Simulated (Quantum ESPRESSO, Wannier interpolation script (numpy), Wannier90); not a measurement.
# Turning the moments of 2H MoI2 monolayer, part 2 of 2

The moments of 2H MoI2 monolayer are set along different axes. Does the Hall vector follow them, and does its size change?

Quantum ESPRESSO and Wannier90; PBE with U = 1 eV on Mo, plane waves, spinors with spin–orbit coupling; Wannier interpolation.

So far. Step 3 (Relaxation): Over 1 geometries the lattice constant goes from 3.848 to 3.848 Å and the thickness between the outer atoms from 3.59 to 3.59 Å; the total force ends at 0.01 eV/Å. Step 4 (Self-consistent run, Quantum ESPRESSO): The run ends ferromagnetic, in the typed pattern.

### 9. SCF on spinors, Quantum ESPRESSO

Level of this step: PBE+U plane-wave DFT on spinors with spin-orbit coupling, PseudoDojo norm-conserving fully relativistic potentials (Quantum ESPRESSO).

The moments are set along another axis, and the chain is run anew.

Starting order: parallel moments, majority spin along (1.00, 0.00, 0.00).

scf.in reads:

```
&control
  calculation = 'scf', prefix = 'w', outdir = './tmp', pseudo_dir = './pseudo'
/
&system
  ibrav = 0, nat = 3, ntyp = 2
  ecutwfc = 68
  occupations = 'smearing', smearing = 'mv', degauss = 0.009996
  nbnd = 39
  noncolin = .true., lspinorb = .true.
  starting_magnetization(1) = 0.214, angle1(1) = 90.0000, angle2(1) = 0.0000
/
&electrons
  conv_thr = 1e-09, mixing_beta = 0.4, mixing_mode = 'plain', electron_maxstep = 100
/
CELL_PARAMETERS angstrom
 3.84778832 0.00000000 0.00000000
 -1.92389416 3.33228243 0.00000000
 0.00000000 0.00000000 16.79000000
ATOMIC_SPECIES
 Mo 1.0 Mo.upf
 I 1.0 I.upf
ATOMIC_POSITIONS crystal
 Mo 0.00000000 0.00000000 0.50000000
 I 0.33333333 0.66666667 0.60688644
 I 0.33333333 0.66666667 0.39311356
K_POINTS automatic
 4 4 1 0 0 0
HUBBARD ortho-atomic
 U Mo-4d 1.0
```

On the command line:

```console
> OMP_NUM_THREADS=1 mpirun -n 4 pw.x -nk 4 -in scf.in > scf.out
```

What it wrote:

```text
[excerpt: banner, timings and solver notes left out]
[banner, memory and clock lines left out]
     bravais-lattice index     =            0
     lattice parameter (alat)  =       7.2713  a.u.
     unit-cell volume          =    1452.7814 (a.u.)^3
     number of atoms/cell      =            3
     number of atomic types    =            2
     number of electrons       =        28.00
[...]
Note: The following floating-point exceptions are signalling: IEEE_UNDERFLOW_FLAG
Note: The following floating-point exceptions are signalling: IEEE_UNDERFLOW_FLAG
Note: The following floating-point exceptions are signalling: IEEE_UNDERFLOW_FLAG
Note: The following floating-point exceptions are signalling: IEEE_UNDERFLOW_FLAG
Note: The following floating-point exceptions are signalling: IEEE_UNDERFLOW_FLAG
Note: The following floating-point exceptions are signalling: IEEE_UNDERFLOW_FLAG
[key lines of the parts left out:]
total magnetization       =     2.00    -0.00     0.00 Bohr mag/cell
!    total energy              =    -192.17803864 Ry
the Fermi energy is     1.6551 ev
convergence has been achieved in  14 iterations
```

It took 76 s on 4 MPI ranks of Arm Neoverse V1, shared host.

Numbers from this step:

- Fermi energy: 1.655 eV
- magnetization: 2, 0, 0 μB
- absolute magnetization: 2.06 μB

The run ends ferromagnetic, in the typed pattern.

### 10. Wannier90

Wannier90 is run for this member, with no localisation steps.

w.win reads:

```
num_wann = 28
num_bands = 94
exclude_bands = 1-8
dis_win_max = 17.87
dis_froz_max = 3.9
dis_num_iter = 100
dis_conv_tol = 1e-7
dis_mix_ratio = 0.8
num_iter = 0
conv_tol = 1e-6
conv_window = 4
num_print_cycles = 50
guiding_centres = true
spinors = true
spn_formatted = true
write_u_matrices = true
begin projections
f=0.000000,0.000000,0.500000:s;d
f=0.333333,0.666667,0.606886:s;p
f=0.333333,0.666667,0.393114:s;p
end projections
begin unit_cell_cart
ang
 3.84778832 0.00000000 0.00000000
 -1.92389416 3.33228243 0.00000000
 0.00000000 0.00000000 16.79000000
end unit_cell_cart
begin atoms_frac
Mo 0.00000000 0.00000000 0.50000000
I 0.33333333 0.66666667 0.60688644
I 0.33333333 0.66666667 0.39311356
end atoms_frac
mp_grid = 4 4 1
begin kpoints
 0.0000000000 0.0000000000 0.0000000000
 0.0000000000 0.2500000000 0.0000000000
 0.0000000000 0.5000000000 0.0000000000
 ... (the rest of the uniform mesh)
end kpoints
```

On the command line:

```console
> OMP_NUM_THREADS=1 mpirun -n 4 wannier90.x w > wannier90.out
```

What it wrote:

```text
[excerpt: banners, tables of k-points and intermediate centres left out]
                                    SYSTEM
                                    ------
                              Lattice Vectors (Ang)
                    a_1     3.847788   0.000000   0.000000
                    a_2    -1.923894   3.332282   0.000000
                    a_3     0.000000   0.000000  16.790000
                   Unit Cell Volume:     215.27999  (Ang^3)
                        Reciprocal-Space Vectors (Ang^-1)
                    b_1     1.632934   0.942775  -0.000000
[...]
 All done: wannier90 exiting
```

Wannier90's subspace iteration was stopped at its cap, which is common practice; the check of the interpolation is the first test of the model.

Numbers from this step:

- gauge-invariant spread: 38.39 Å²
- diagonal spread: 1.070 Å²
- off-diagonal spread: 14.11 Å²
- total spread: 53.57 Å²

Interpolated by postw90 (geninterp) along a path through the zone, the model misses the run's bands near the Fermi energy by 26 meV r.m.s. (88 meV at most).

### 11. Berry-phase sums

The same sums are made on Wannier90's model.

berry.in reads:

```
seed = w
model = wannier90
reduce_mesh = true
fermi_energy = 1.65190
temperature = 300
threads = 4
moments = 1.631 0.000 0.000  0.017 -0.000 0.000  0.017 -0.000 -0.000
meshes = 48 48 1  104 104 1  156 156 1
outer_window = -13.52 17.87
frozen_window = -13.52 3.9
broadening = 0.2
plane = -0.5 -0.5 -0.0  1 0 0  0 1 0
plane_points = 61
filled_bands = 20
```

On the command line:

```console
> python berry.py berry.in
```

What it wrote:

```text
Wannier interpolation of Berry-phase quantities

 bands 94, functions 28, k-points 16 (4 4 1), neighbours 8
 states in the outer window: 82 to 93; frozen: 26 to 27
 subspace: Omega_I = 38.3924 A^2 [...]; least singular value of the projections 9.35e-02; [...]; share on the trial orbitals 0.9137
 total spread 53.5744 A^2
   n      centre (A)                     spread (A^2)
   1   -0.0100   -1.2084    8.3973     3.3985
   2   -0.0100   -1.2084    8.3927     3.3985
   3    0.0001    0.0065    8.3951     1.5557
   4    0.0001    0.0065    8.3949     1.5557
   5    0.0000   -0.0051    8.3950     1.6493
   6    0.0000   -0.0051    8.3950     1.6493
[...]
sums are averaged over 4 operations of the point group (2 with time reversal)
 model ready after 1 s

 anomalous Hall conductivity at the Fermi level (S/cm)
   mesh            T = 0: yz          zx          xy    |  T: yz          zx          xy       seconds   points summed
   48   48    1         -0.3         0.0         0.0  |        -0.3         0.0         0.0       1.0      2304
  104  104    1         -0.4         0.0         0.0  |        -0.3         0.0         0.0       1.3      2928
  156  156    1         -0.3         0.0         0.0  |        -0.3         0.0         0.0       2.6      6400
 mesh 48 48 1: spin Hall z:xy x:yz y:zx      31.3      -1.7     -15.8; orbital     157.3    -178.8     113.6; Nernst  -0.004   0.000   0.000
 mesh 104 104 1: spin Hall z:xy x:yz y:zx      31.3      -1.7     -15.5; orbital     157.2    -178.8     113.5; Nernst  -0.004   0.000   0.000
 mesh 156 156 1: spin Hall z:xy x:yz y:zx      30.8      -1.7     -15.6; orbital     157.1    -178.8     113.8; Nernst  -0.004   0.000   0.000
 largest part removed by the averaging on the shifted mesh 48 48 1 (noise of model and mesh): ahc 0, shc 5, ohc 2

 at the Fermi level, T = 300 K: states below 19.996, density of states 1.066 /eV a cell
 anomalous Nernst conductivity yz zx xy (A/(m K)):    -0.004     0.000     0.000
 plasma energies xx yy zz (eV):    0.743    0.824    0.000
 spin moment of the model (muB):    2.038    0.000    0.000
 orbital moment about the atoms (muB):  -0.0566   0.0000   0.0000
 spin Hall conductivity ((hbar/e) S/cm); rows current, columns field
   x         0.0        0.0        0.0
             0.0        0.0       -1.7
             0.0        0.7        0.0
   y         0.0        0.0        6.7
             0.0        0.0        0.0
           -15.6        0.0        0.0
   z         0.0       30.8        0.0
            55.0        0.0        0.0
             0.0        0.0        0.0
 orbital (atom-centred) Hall conductivity ((hbar/e) S/cm); rows current, columns field
   x         0.0        0.0        0.0
             0.0        0.0     -178.8
             0.0     -134.0        0.0
   y         0.0        0.0      170.5
             0.0        0.0        0.0
           113.8        0.0        0.0
   z         0.0      157.1        0.0
          -104.5        0.0        0.0
             0.0        0.0        0.0
 Berry curvature dipole D_ab:   0.0000   0.0000   0.0005   0.0000   0.0000   0.0000   0.0000   0.0000   0.0000

[...]
curvature map on 61 x 61 points: largest |Omega| x y z (A^2)        0.8        0.3       10.7

 hybrid Wannier centres of the lowest 20 bands of the model
   normal  place   least direct gap (eV)   Chern number
   b3      0.0          0.160                  0

 done after 8 s
```

The job ended after 8.3 s (4 threads; peak memory 0.14 GiB; 22 s of CPU time).

The coarse mesh showed a gap, so the Fermi energy was left as typed; on the dense mesh the bands cross it and the electron count is off, so these sums are not taken as properties.

Read from the output:

| Quantity | Value |
| --- | --- |
| least singular value of the projections | 0.09355 |
| miss along the path near the Fermi energy, r.m.s. | 0.0255 eV |
| miss along the path near the Fermi energy, largest | 0.0877 eV |

### 12. Results

| Quantity | Value |
| --- | --- |
| comparison | none obtained |

What this shows: Fewer than two runs gave values that stand (spin along (0.00, 0.00, 1.00): the electron count at the typed Fermi energy is off and spin along (1.00, 0.00, 0.00): the electron count at the typed Fermi energy is off), so the series gives no comparison.

[Logs and program files are shortened in this print: banners, set-up blocks, solver, clock and traceback lines can be left out without a mark of their own.]

[Logs are printed without paths, hosts, clocks, repeated set-up lines and the standing remarks that a program may print on its own settings, such as how far it seeks lower states.]

[Hosts, paths, dates, database ids (printed as entryN), source tags and the programs' standing remarks are cut or masked in the printed files.]

[Where a cell is said to come from a database of computed structures, the database is the Materials Project.]

[Lattice constants of own cells that a recipe calls measured were typed without a cited source.]

[This study's Quantum ESPRESSO runs used version 7.5.]
